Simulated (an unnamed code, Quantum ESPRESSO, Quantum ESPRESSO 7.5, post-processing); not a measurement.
## Screening and band shifts of Ti2NCl2 MXene, 1 layer

Aim: how Ti2NCl2 MXene, 1 layer screens a field along its normal, and what the field does to its bands.

Main program and level: Quantum ESPRESSO 7.5; plane-wave DFT, vdW-DF-cx, GBRV ultrasoft pseudopotentials made under PBE (geometry and cross-check by the unnamed code with PAW datasets; geometry under PBE).

This is a report of a sequence of runs, with most program output left out.

### Step 1. Set-up

The cell holds 5 atoms: 2 Cl, 2 Ti and 1 N. Its edges and angles: a = 3.029 Å, b = 3.029 Å, c = 22.851 Å, α = 90.0°, β = 90.0°, γ = 120.0°. It derives from Ti2NCl2. Vacuum lies along c.

This run has no spin polarisation although its electron count is odd. A spin-polarised state was not tried and may lie lower.

### Step 2. Geometry from the unnamed code

The geometry comes first, from a plane-wave PAW code, so that the later runs on this slab share one structure.

input.yaml

```yaml
crystal:
  lattice:
    - [3.02874, 0.0, 0.0]
    - [-1.51437, 2.6229657815, 0.0]
    - [0.0, 0.0, 22.850666233]
  atoms:
    - { symbol: Cl, position: [0.3333333333, 0.6666666667, 0.3719804015] }
    - { symbol: Ti, position: [0.6666666667, 0.3333333333, 0.4477013012] }
    - { symbol: "N", position: [0.0, 0.0, 0.5] }
    - { symbol: Ti, position: [0.3333333333, 0.6666666667, 0.5522986988] }
    - { symbol: Cl, position: [0.6666666667, 0.3333333333, 0.6280195985] }
kpoints:
  mp_grid: { grid: [12, 12, 1] }
hamiltonian:
  xc: pbe
scf:
  occupations: { method: fermi_dirac, width: 0.05 }
  convergence: { dr2_threshold: 1.0e-08 }
efield:
  axis: 3
  dipole_correction: true
  ramp_position: 0.97
  ramp_width: 0.04
relax:
  f_tol: 0.01
  cell: { fix: [c, alpha, beta] }
output:
  write_potential: true
  write_density: true
  volumetric_format: npy
```

Command:

```sh
dft run input.yaml --threads 4 --pin off --max-ram 8192MiB --backend cpu --events-out ev --progress --plain --runs-dir out
```

Elapsed: 28 s, on 4 threads of Arm Neoverse V1, shared host; peak memory 0.59 GiB.

Relaxation path:

```tsv
step	energy less that of the first step (eV)	largest force component (eV/Å)	pressure (GPa)	volume (Å³)
1	0.0000	1.6149	2.55	181.53
2	-0.6013	0.4085	0.77	199.92
3	-0.6345	0.3028	0.27	207.09
4	-0.6369	0.1297	-0.54	207.57
5	-0.6412	0.0113	-0.03	206.38
6	-0.6412	0.0045	-0.02	206.33
7*	-0.6590	0.0040	0.11	206.33
8	-0.6591	0.0005	0.00	206.97
9*	-0.6593	0.0006	0.00	206.97
```

Relaxation steps marked * repeat the geometry before them on a plane-wave basis chosen anew for their cell, so energy and pressure can jump there.

```tsv
cell as run	before	after	change
a (Å)	3.029	3.234	+6.8 %
b (Å)	3.029	3.234	+6.8 %
```

The atoms that moved most (Å, along periodic axes as changes of fractional coordinates times the final cell, across vacuum about the mean position):

```tsv
atom	dx	dy	dz	length
Cl5	0.000	0.000	-0.226	0.226
Cl1	0.000	0.000	0.226	0.226
Ti2	0.000	0.000	0.178	0.178
Ti4	0.000	0.000	-0.178	0.178
```

The relaxed structure:

```xyz
5
Lattice="3.2340 0.0000 0.0000 -1.6170 2.8007 0.0000 0.0000 0.0000 22.8507" Properties=species:S:1:pos:R:3
Cl    0.0000    1.8671    8.7265
Ti    1.6170    0.9336   10.4086
N     0.0000    0.0000   11.4253
Ti    0.0000    1.8671   12.4421
Cl    1.6170    0.9336   14.1242
```

Numbers from this step:

* free energy: -7550.5974 eV
* energy at zero smearing: -7550.5886 eV
* smearing term TS: 0.01762 eV
* Fermi energy: 1.313 eV
* symmetry operations: 6
* work function of the upper face: 4.340 eV
* work function of the lower face: 4.340 eV
* dipole along the normal: -9.36e-7 e·Å

### Step 3. SCF with pw.x: no field

The zero-field run is the reference. tefield and dipfield are on already, so that all runs share k-points and boundary.

Level of this step: plane-wave DFT, vdW-DF-cx, GBRV ultrasoft pseudopotentials made under PBE (Quantum ESPRESSO 7.5). input_dft overrides the functional of the files.

f0.in

```
&control
  prefix = 'f0'
  outdir = './out'
  pseudo_dir = './pseudo'
  calculation = 'scf'
  tprnfor = .true.
  tefield = .true.
  dipfield = .true.
/
&system
  ibrav = 0
  nat = 5
  ntyp = 3
  ecutwfc = 40
  ecutrho = 200
  input_dft = 'vdw-df-cx'
  occupations = 'smearing'
  smearing = 'fd'
  degauss = 0.004
  edir = 3
  emaxpos = 0.97
  eopreg = 0.04
  eamp = 0.0
/
&electrons
  conv_thr = 1e-09
  mixing_beta = 0.4
  electron_maxstep = 120
  mixing_mode = 'plain'
/
ATOMIC_SPECIES
  Cl  35.4500  cl_pbe_v1.4.uspp.F.UPF
  Ti  47.8670  ti_pbe_v1.4.uspp.F.UPF
  N   14.0070  n_pbe_v1.2.uspp.F.UPF
CELL_PARAMETERS angstrom
  3.23399195550872 0.00000000000000 0.00000000000000
  -1.61699597775436 2.80071918910506 0.00000000000000
  0.00000000000000 0.00000000000000 22.85066623300000
ATOMIC_POSITIONS crystal
  Cl  0.333333333333 0.666666666667 0.381890484017
  Ti  0.666666666667 0.333333333333 0.455505861667
  N   0.000000000000 0.000000000000 0.500000001297
  Ti  0.333333333333 0.666666666667 0.544494138624
  Cl  0.666666666667 0.333333333333 0.618109514396
K_POINTS automatic
  12 12 1 0 0 0
```

Command:

```sh
OMP_NUM_THREADS=1 mpirun -n 4 pw.x -nk 4 -in f0.in > f0.out
```

Read from the output:

- free energy: -4431.4333 eV
- energy at zero smearing: -4431.4232 eV
- Fermi energy: 1.226 eV
- dipole along the normal: 0 e·Å

By routine:

```tsv
routine	calls
PWSCF	1
electrons	1
c_bands	20
cegterg	380
h_psi	1888
fftw	63356
vloc_psi	1888
v_of_rho	21
init_run	1
potinit	1
sum_band	20
vdW_kernel	1
calbec	2344
add_vuspsi	1888
```

The run needed 20 iterations to bring the estimated error under 1e-09 Ry; the largest force on any atom, held or free, is 0.23 eV/Å.

### Step 4. Electrostatic potential

plot_num = 11 writes the bare and Hartree potential. It leaves out exchange and correlation, which fade slowly, so it flattens close to the surface.

f0.pot.in

```
&inputpp
  prefix = 'f0'
  outdir = './out'
  filplot = 'f0.pot.dat'
  plot_num = 11
/
```

Command:

```sh
OMP_NUM_THREADS=1 mpirun -n 4 pp.x -in f0.pot.in > f0.pot.out
```

Read from the output:

| Quantity | Value |
| --- | --- |
| work function of the upper face | 4.448 eV |
| slope of the potential above | 9.14e-6 eV/Å |
| upper vacuum line continued to the top atoms, over the Fermi level | 4.448 eV |
| work function of the lower face | 4.448 eV |
| slope of the potential below | -8.76e-6 eV/Å |
| lower vacuum line continued to the bottom atoms, over the Fermi level | 4.448 eV |

The vacuum is flat to 0.1 meV/Å, so its level is well defined. Inside the slab the curve depends on the local part of the pseudopotentials; only the vacuum level has a meaning of its own.

### Step 5. Bands along a path: no field

A bands run reads the converged density and follows the path given under K_POINTS.

f0.bands.in is the input of step 3 with these lines changed:

```diff
@@ -1,7 +1,6 @@
 &control
-  prefix = 'f0'
+  prefix = 'f0.bands'
   outdir = './out'
   pseudo_dir = './pseudo'
-  calculation = 'scf'
-  tprnfor = .true.
+  calculation = 'bands'
   tefield = .true.
@@ -23,8 +22,9 @@
   eamp = 0.0
+  nbnd = 27
 /
 &electrons
-  conv_thr = 1e-09
+  conv_thr = 1e-07
   mixing_beta = 0.4
   electron_maxstep = 120
-  mixing_mode = 'plain'
+  mixing_mode = 'local-TF'
 /
@@ -44,3 +44,7 @@
   Cl  0.666666666667 0.333333333333 0.618109514396
-K_POINTS automatic
-  12 12 1 0 0 0
+K_POINTS crystal_b
+4
+  0.0000000000 0.0000000000 0.0000000000 14
+  0.5000000000 0.0000000000 0.0000000000 14
+  0.3333333333 0.3333333333 0.0000000000 14
+  0.0000000000 0.0000000000 0.0000000000 1
```

Command:

```sh
cp -r out/f0.save out/f0.bands.save
cp out/f0.xml out/f0.bands.xml
OMP_NUM_THREADS=1 mpirun -n 4 pw.x -nk 4 -in f0.bands.in > f0.bands.out
```

Band numbers count within the set of bands kept for display. The electronic bands at the labelled points (eV, zero at the Fermi level; # counts the bands kept):

```tsv
point	#8	#9	#10	#11	#12	#13	#14	#15
Γ	-2.92	-2.92	-0.75	-0.75	0.45	1.18	1.37	1.37
halfway	-3.90	-3.63	-1.50	0.09	0.46	1.15	1.49	1.63
M	-4.23	-3.96	-2.10	0.99	1.17	1.68	1.74	1.78
halfway	-4.79	-4.42	-1.34	0.56	0.75	1.60	1.84	2.10
K	-5.15	-4.42	-0.06	-0.06	0.00	1.78	1.78	1.88
halfway	-4.21	-4.15	-1.17	-0.41	0.96	1.29	1.34	1.95
Γ	-2.92	-2.92	-0.75	-0.75	0.45	1.18	1.37	1.37
```

### Step 6. Ground state: field 0.1 V/Å

eamp is the field in Hartree atomic units (1 a.u. = 51.42 V/Å). With dipfield on, it is the field in the vacuum beside an isolated sheet. The run starts from the density of the one before.

f1.in is the input of step 3 with these lines changed:

```diff
@@ -1,3 +1,3 @@
 &control
-  prefix = 'f0'
+  prefix = 'f1'
   outdir = './out'
@@ -22,3 +22,3 @@
   eopreg = 0.04
-  eamp = 0.0
+  eamp = 0.00194469
 /
@@ -29,2 +29,3 @@
   mixing_mode = 'plain'
+  startingpot = 'file'
 /
```

Command:

```sh
cp -r out/f0.save out/f1.save
OMP_NUM_THREADS=1 mpirun -n 4 pw.x -nk 4 -in f1.in > f1.out
```

Numbers from this step:

```
free energy             : -4431.4350 eV
energy at zero smearing : -4431.4249 eV
Fermi energy            : 1.242 eV
dipole along the normal : 0.03402 e·Å
```

The dipole goes from 0.0000 to 0.0340 e Å, 0.3402 e Å per V/Å.

### Step 7. Electrostatic potential

f1.pot.in

```
&inputpp
  prefix = 'f1'
  outdir = './out'
  filplot = 'f1.pot.dat'
  plot_num = 11
/
```

Command:

```sh
OMP_NUM_THREADS=1 mpirun -n 4 pp.x -in f1.pot.in > f1.pot.out
```

Read from the output:

| Property | Result |
| --- | --- |
| slope of the potential above | 0.1000 eV/Å |
| upper vacuum line continued to the top atoms, over the Fermi level | 4.379 eV |
| slope of the potential below | 0.09999 eV/Å |
| lower vacuum line continued to the bottom atoms, over the Fermi level | 4.519 eV |

The slope in the vacuum is 0.100 eV/Å for an applied 0.10 V/Å, as it should be.

### Step 8. Self-consistent run: field 0.2 V/Å

f2.in is the input of step 6 with these lines changed:

```diff
@@ -1,3 +1,3 @@
 &control
-  prefix = 'f1'
+  prefix = 'f2'
   outdir = './out'
@@ -22,3 +22,3 @@
   eopreg = 0.04
-  eamp = 0.00194469
+  eamp = 0.00388938
 /
```

Command:

```sh
cp -r out/f0.save out/f2.save
OMP_NUM_THREADS=1 mpirun -n 4 pw.x -nk 4 -in f2.in > f2.out
```

Numbers from this step:

| Item | Value |
| --- | --- |
| free energy | -4431.4401 eV |
| energy at zero smearing | -4431.4300 eV |
| Fermi energy | 1.257 eV |
| dipole along the normal | 0.06808 e·Å |

The dipole goes from 0.0000 to 0.0681 e Å, 0.3404 e Å per V/Å.

### Step 9. Electrostatic potential

f2.pot.in

```
&inputpp
  prefix = 'f2'
  outdir = './out'
  filplot = 'f2.pot.dat'
  plot_num = 11
/
```

Command:

```sh
OMP_NUM_THREADS=1 mpirun -n 4 pp.x -in f2.pot.in > f2.pot.out
```

This step gave:

```
slope of the potential above                                          : 0.2000 eV/Å
upper vacuum line continued to the top atoms, over the Fermi level    : 4.310 eV
slope of the potential below                                          : 0.2000 eV/Å
lower vacuum line continued to the bottom atoms, over the Fermi level : 4.590 eV
```

The slope in the vacuum is 0.200 eV/Å for an applied 0.20 V/Å, as it should be.

### Step 10. Band structure: field 0.2 V/Å

f2.bands.in is the input of step 5 with these lines changed:

```diff
@@ -1,3 +1,3 @@
 &control
-  prefix = 'f0.bands'
+  prefix = 'f2.bands'
   outdir = './out'
@@ -21,3 +21,3 @@
   eopreg = 0.04
-  eamp = 0.0
+  eamp = 0.00388938
   nbnd = 27
```

Command:

```sh
cp -r out/f2.save out/f2.bands.save
cp out/f2.xml out/f2.bands.xml
OMP_NUM_THREADS=1 mpirun -n 4 pw.x -nk 4 -in f2.bands.in > f2.bands.out
```

Band numbers count within the set of bands kept for display. Electronic bands along the path, in eV, zero at the Fermi level; # counts the bands kept:

```tsv
point	#8	#9	#10	#11	#12	#13	#14	#15
Γ	-2.92	-2.92	-0.75	-0.75	0.45	1.18	1.37	1.37
halfway	-3.91	-3.62	-1.50	0.09	0.46	1.15	1.49	1.63
M	-4.24	-3.95	-2.10	0.99	1.17	1.68	1.74	1.78
halfway	-4.78	-4.42	-1.34	0.56	0.75	1.60	1.84	2.10
K	-5.12	-4.42	-0.07	-0.06	0.00	1.78	1.78	1.88
halfway	-4.21	-4.14	-1.17	-0.41	0.96	1.29	1.34	1.95
Γ	-2.92	-2.92	-0.75	-0.75	0.45	1.18	1.37	1.37
```

Upper empty bands that drop with the field can be states of the vacuum, held by the sawtooth; they depend on the cell's width.

### Step 11. Self-consistent run: field 0.4 V/Å

f3.in is the input of step 8 with these lines changed:

```diff
@@ -1,3 +1,3 @@
 &control
-  prefix = 'f2'
+  prefix = 'f3'
   outdir = './out'
@@ -22,3 +22,3 @@
   eopreg = 0.04
-  eamp = 0.00388938
+  eamp = 0.00777876
 /
```

Command:

```sh
cp -r out/f0.save out/f3.save
OMP_NUM_THREADS=1 mpirun -n 4 pw.x -nk 4 -in f3.in > f3.out
```

This step gave:

```
free energy             : -4431.4605 eV
energy at zero smearing : -4431.4505 eV
Fermi energy            : 1.286 eV
dipole along the normal : 0.1362 e·Å
```

The dipole goes from 0.0000 to 0.1362 e Å, 0.3404 e Å per V/Å.

### Step 12. Potential by pp.x

f3.pot.in

```
&inputpp
  prefix = 'f3'
  outdir = './out'
  filplot = 'f3.pot.dat'
  plot_num = 11
/
```

Command:

```sh
OMP_NUM_THREADS=1 mpirun -n 4 pp.x -in f3.pot.in > f3.pot.out
```

This step gave:

```
slope of the potential above                                          : 0.4000 eV/Å
upper vacuum line continued to the top atoms, over the Fermi level    : 4.176 eV
slope of the potential below                                          : 0.3999 eV/Å
lower vacuum line continued to the bottom atoms, over the Fermi level : 4.736 eV
```

The slope in the vacuum is 0.400 eV/Å for an applied 0.40 V/Å, as it should be.

Each curve counts from the Fermi level of its own run.

The potential energy (potential at 0 V/Å) oscillates, so the rows of the table below give means over windows of 1.6 Å about each position, cut where the curve ends. Its maxima inside the range that stand out by 2 % of the span (Å: eV): 9.5: -3.95, 11.1: -10.3, 11.8: -10.3, 13.4: -3.95. Its minima: 8.8: -15.8, 10.4: -16.7, 11.4: -12.1, 12.5: -16.7, 14.2: -15.8.

The runs together. The potential energy by z; means over each step:

```tsv
z (Å)	potential at 0 V/Å (eV)	potential at 0.1 V/Å (eV)	potential at 0.2 V/Å (eV)	potential at 0.4 V/Å (eV)
0.80	4.45	3.75	3.06	1.68
2.40	4.45	3.89	3.33	2.21
4.00	4.45	4.05	3.65	2.85
5.60	4.44	4.20	3.96	3.48
7.20	3.67	3.57	3.48	3.30
8.80	-8.75	-8.78	-8.80	-8.85
10.40	-12.0	-12.0	-12.0	-12.0
12.00	-13.1	-13.1	-13.1	-13.0
13.60	-9.58	-9.56	-9.54	-9.50
15.20	1.07	1.13	1.19	1.32
16.80	4.43	4.63	4.83	5.23
18.40	4.45	4.81	5.17	5.89
20.00	4.45	4.97	5.49	6.53
21.60	4.45	5.10	5.74	7.04
```

### Step 13. Bands along a path: field 0.4 V/Å

f3.bands.in is the input of step 10 with these lines changed:

```diff
@@ -1,3 +1,3 @@
 &control
-  prefix = 'f2.bands'
+  prefix = 'f3.bands'
   outdir = './out'
@@ -21,3 +21,3 @@
   eopreg = 0.04
-  eamp = 0.00388938
+  eamp = 0.00777876
   nbnd = 27
```

Command:

```sh
cp -r out/f3.save out/f3.bands.save
cp out/f3.xml out/f3.bands.xml
OMP_NUM_THREADS=1 mpirun -n 4 pw.x -nk 4 -in f3.bands.in > f3.bands.out
```

Band numbers count within the set of bands kept for display. The electronic bands at the labelled points (eV, zero at the Fermi level; # counts the bands kept):

```tsv
point	#8	#9	#10	#11	#12	#13	#14	#15
Γ	-2.91	-2.91	-0.75	-0.75	0.45	0.58	1.18	1.37
halfway	-3.92	-3.61	-1.50	0.09	0.46	1.14	1.49	1.63
M	-4.25	-3.94	-2.10	0.99	1.17	1.68	1.74	1.78
halfway	-4.76	-4.42	-1.34	0.56	0.75	1.60	1.84	2.10
K	-5.08	-4.42	-0.07	-0.06	0.00	1.78	1.78	1.88
halfway	-4.20	-4.11	-1.17	-0.41	0.96	1.28	1.34	1.95
Γ	-2.91	-2.91	-0.75	-0.75	0.45	0.58	1.18	1.37
```

Upper empty bands that drop with the field can be states of the vacuum, held by the sawtooth; they depend on the cell's width.

### Step 14. Density by pp.x

The density shows how far the electrons spill into the vacuum.

f0.rho.in

```
&inputpp
  prefix = 'f0'
  outdir = './out'
  filplot = 'f0.rho.dat'
  plot_num = 0
/
```

Command:

```sh
OMP_NUM_THREADS=1 mpirun -n 4 pp.x -in f0.rho.in > f0.rho.out
```

This step gave:

```
electrons by integration : 43.00 e
```

The valence density, planar mean oscillates, so the rows of the table below give means over windows of 1.49 Å about each position, cut where the curve ends. Its maxima inside the range that stand out by 2 % of the span (Å: e/Å³): 9.0: 0.544, 10.5: 1.22, 12.3: 1.22, 13.8: 0.544. Its minima: 9.6: 0.329, 11.8: 0.715, 13.3: 0.329.

Mean over planes. Valence density, planar mean against z; means over each step:

```tsv
z (Å)	valence density, planar mean (e/Å³)
5.21	6.6e-5
6.70	0.00820
8.19	0.334
9.68	0.640
11.17	0.854
12.66	0.847
14.15	0.458
15.64	0.0449
17.13	3.2e-4
18.62	3.8e-6
```

Valence density in the ca plane at fractional y = 0.333, with atoms of Ti and Cl within 0.2 Å of it. It is the smooth field of the valence electrons, not physical close to the nuclei.

Ten steps, logarithmic in the rise over the least value, from '0' (-0.2 e/Å³) to '9' (6.8 e/Å³), each cell a mean:
```
22222222222222222233444566544333456654322222
22222222222222222223335899853333466675432222
22222222222222222223335999953333566076432222
22222222222222222223334799743333467665322222
22222222222222222233444466544443455654322222
22222222222222222344544334444444334433222222
22222222222222222345554334455444333332222222
22222222222222222334444334444444344433222222
```
Columns run along c (16.0 Å, from fractional 0.07 to 0.77 of the cell), rows up along a (3.2 Å). Atoms in or near the plane, at fractional coordinates: Ti at (0.46, 0.67), Cl at (0.62, 0.67).

The density integrates to 43.000 electrons, as the 43 of the input ask.

### Step 15. Valence density

f2.rho.in

```
&inputpp
  prefix = 'f2'
  outdir = './out'
  filplot = 'f2.rho.dat'
  plot_num = 0
/
```

Command:

```sh
OMP_NUM_THREADS=1 mpirun -n 4 pp.x -in f2.rho.in > f2.rho.out
```

### Step 16. Charge moved by a field of 0.2 V/Å

This step gave:

```
largest charge moved across a plane : 0.001112 e/Å²
dipole step                         : -1.360 eV
```

Planar mean against z:

```tsv
z (Å)	planar mean (e/Å³)
2.5	5.3e-8
3.0	9.5e-8
3.5	2.1e-7
4.0	5.3e-7
4.5	1.4e-6
5.0	4.0e-6
5.5	1.1e-5
6.0	3.3e-5
6.5	9.1e-5
7.0	2.4e-4
7.5	5.8e-4
8.0	7.3e-4
8.5	3.3e-4
9.0	8.1e-5
9.5	-2.7e-4
10.0	1.7e-5
10.5	3.2e-4
11.0	8.4e-5
11.5	-6.6e-6
12.0	-1.1e-4
12.5	-4.1e-4
13.0	1.3e-4
13.5	1.9e-4
14.0	-1.6e-4
14.5	-4.4e-4
15.0	-7.6e-4
15.5	-4.6e-4
16.0	-1.7e-4
16.5	-6.2e-5
17.0	-2.1e-5
17.5	-6.7e-6
18.0	-2.2e-6
18.5	-7.4e-7
19.0	-2.5e-7
19.5	-7.5e-8
```

The running integral, electrons below z oscillates, so the rows of the table below give means over windows of 1 Å about each position, cut where the curve ends. Its maxima inside the range that stand out by 2 % of the span (Å: e/Å²): 9.0: 0.00104, 11.4: 0.00111, 13.7: 0.00104. Its minima: 9.9: 8.9e-4, 12.8: 8.9e-4.

Table of running integral, electrons below z by z; means over each step:

```tsv
z (Å)	running integral, electrons below z (e/Å²)
3	6.0e-8
4	3.8e-7
5	2.7e-6
6	2.1e-5
7	1.6e-4
8	6.9e-4
9	0.00101
10	9.4e-4
11	0.00109
12	0.00106
13	9.4e-4
14	9.9e-4
15	5.1e-4
16	8.7e-5
17	1.0e-5
18	1.1e-6
19	1.2e-7
20	1.4e-8
```

[end of part 1 of 2]

[Logs are printed without paths, hosts, clocks, repeated set-up lines and the standing remarks that a program may print on its own settings, such as how far it seeks lower states.]

[Hosts, paths, dates, database ids (printed as entryN), source tags and the programs' standing remarks are cut or masked in the printed files.]

[Maps of the electrostatic potential energy from the unnamed code leave out the sawtooth potential of an applied field or a dipole correction, so their vacuum need not be flat; planar profiles and work functions include it.]
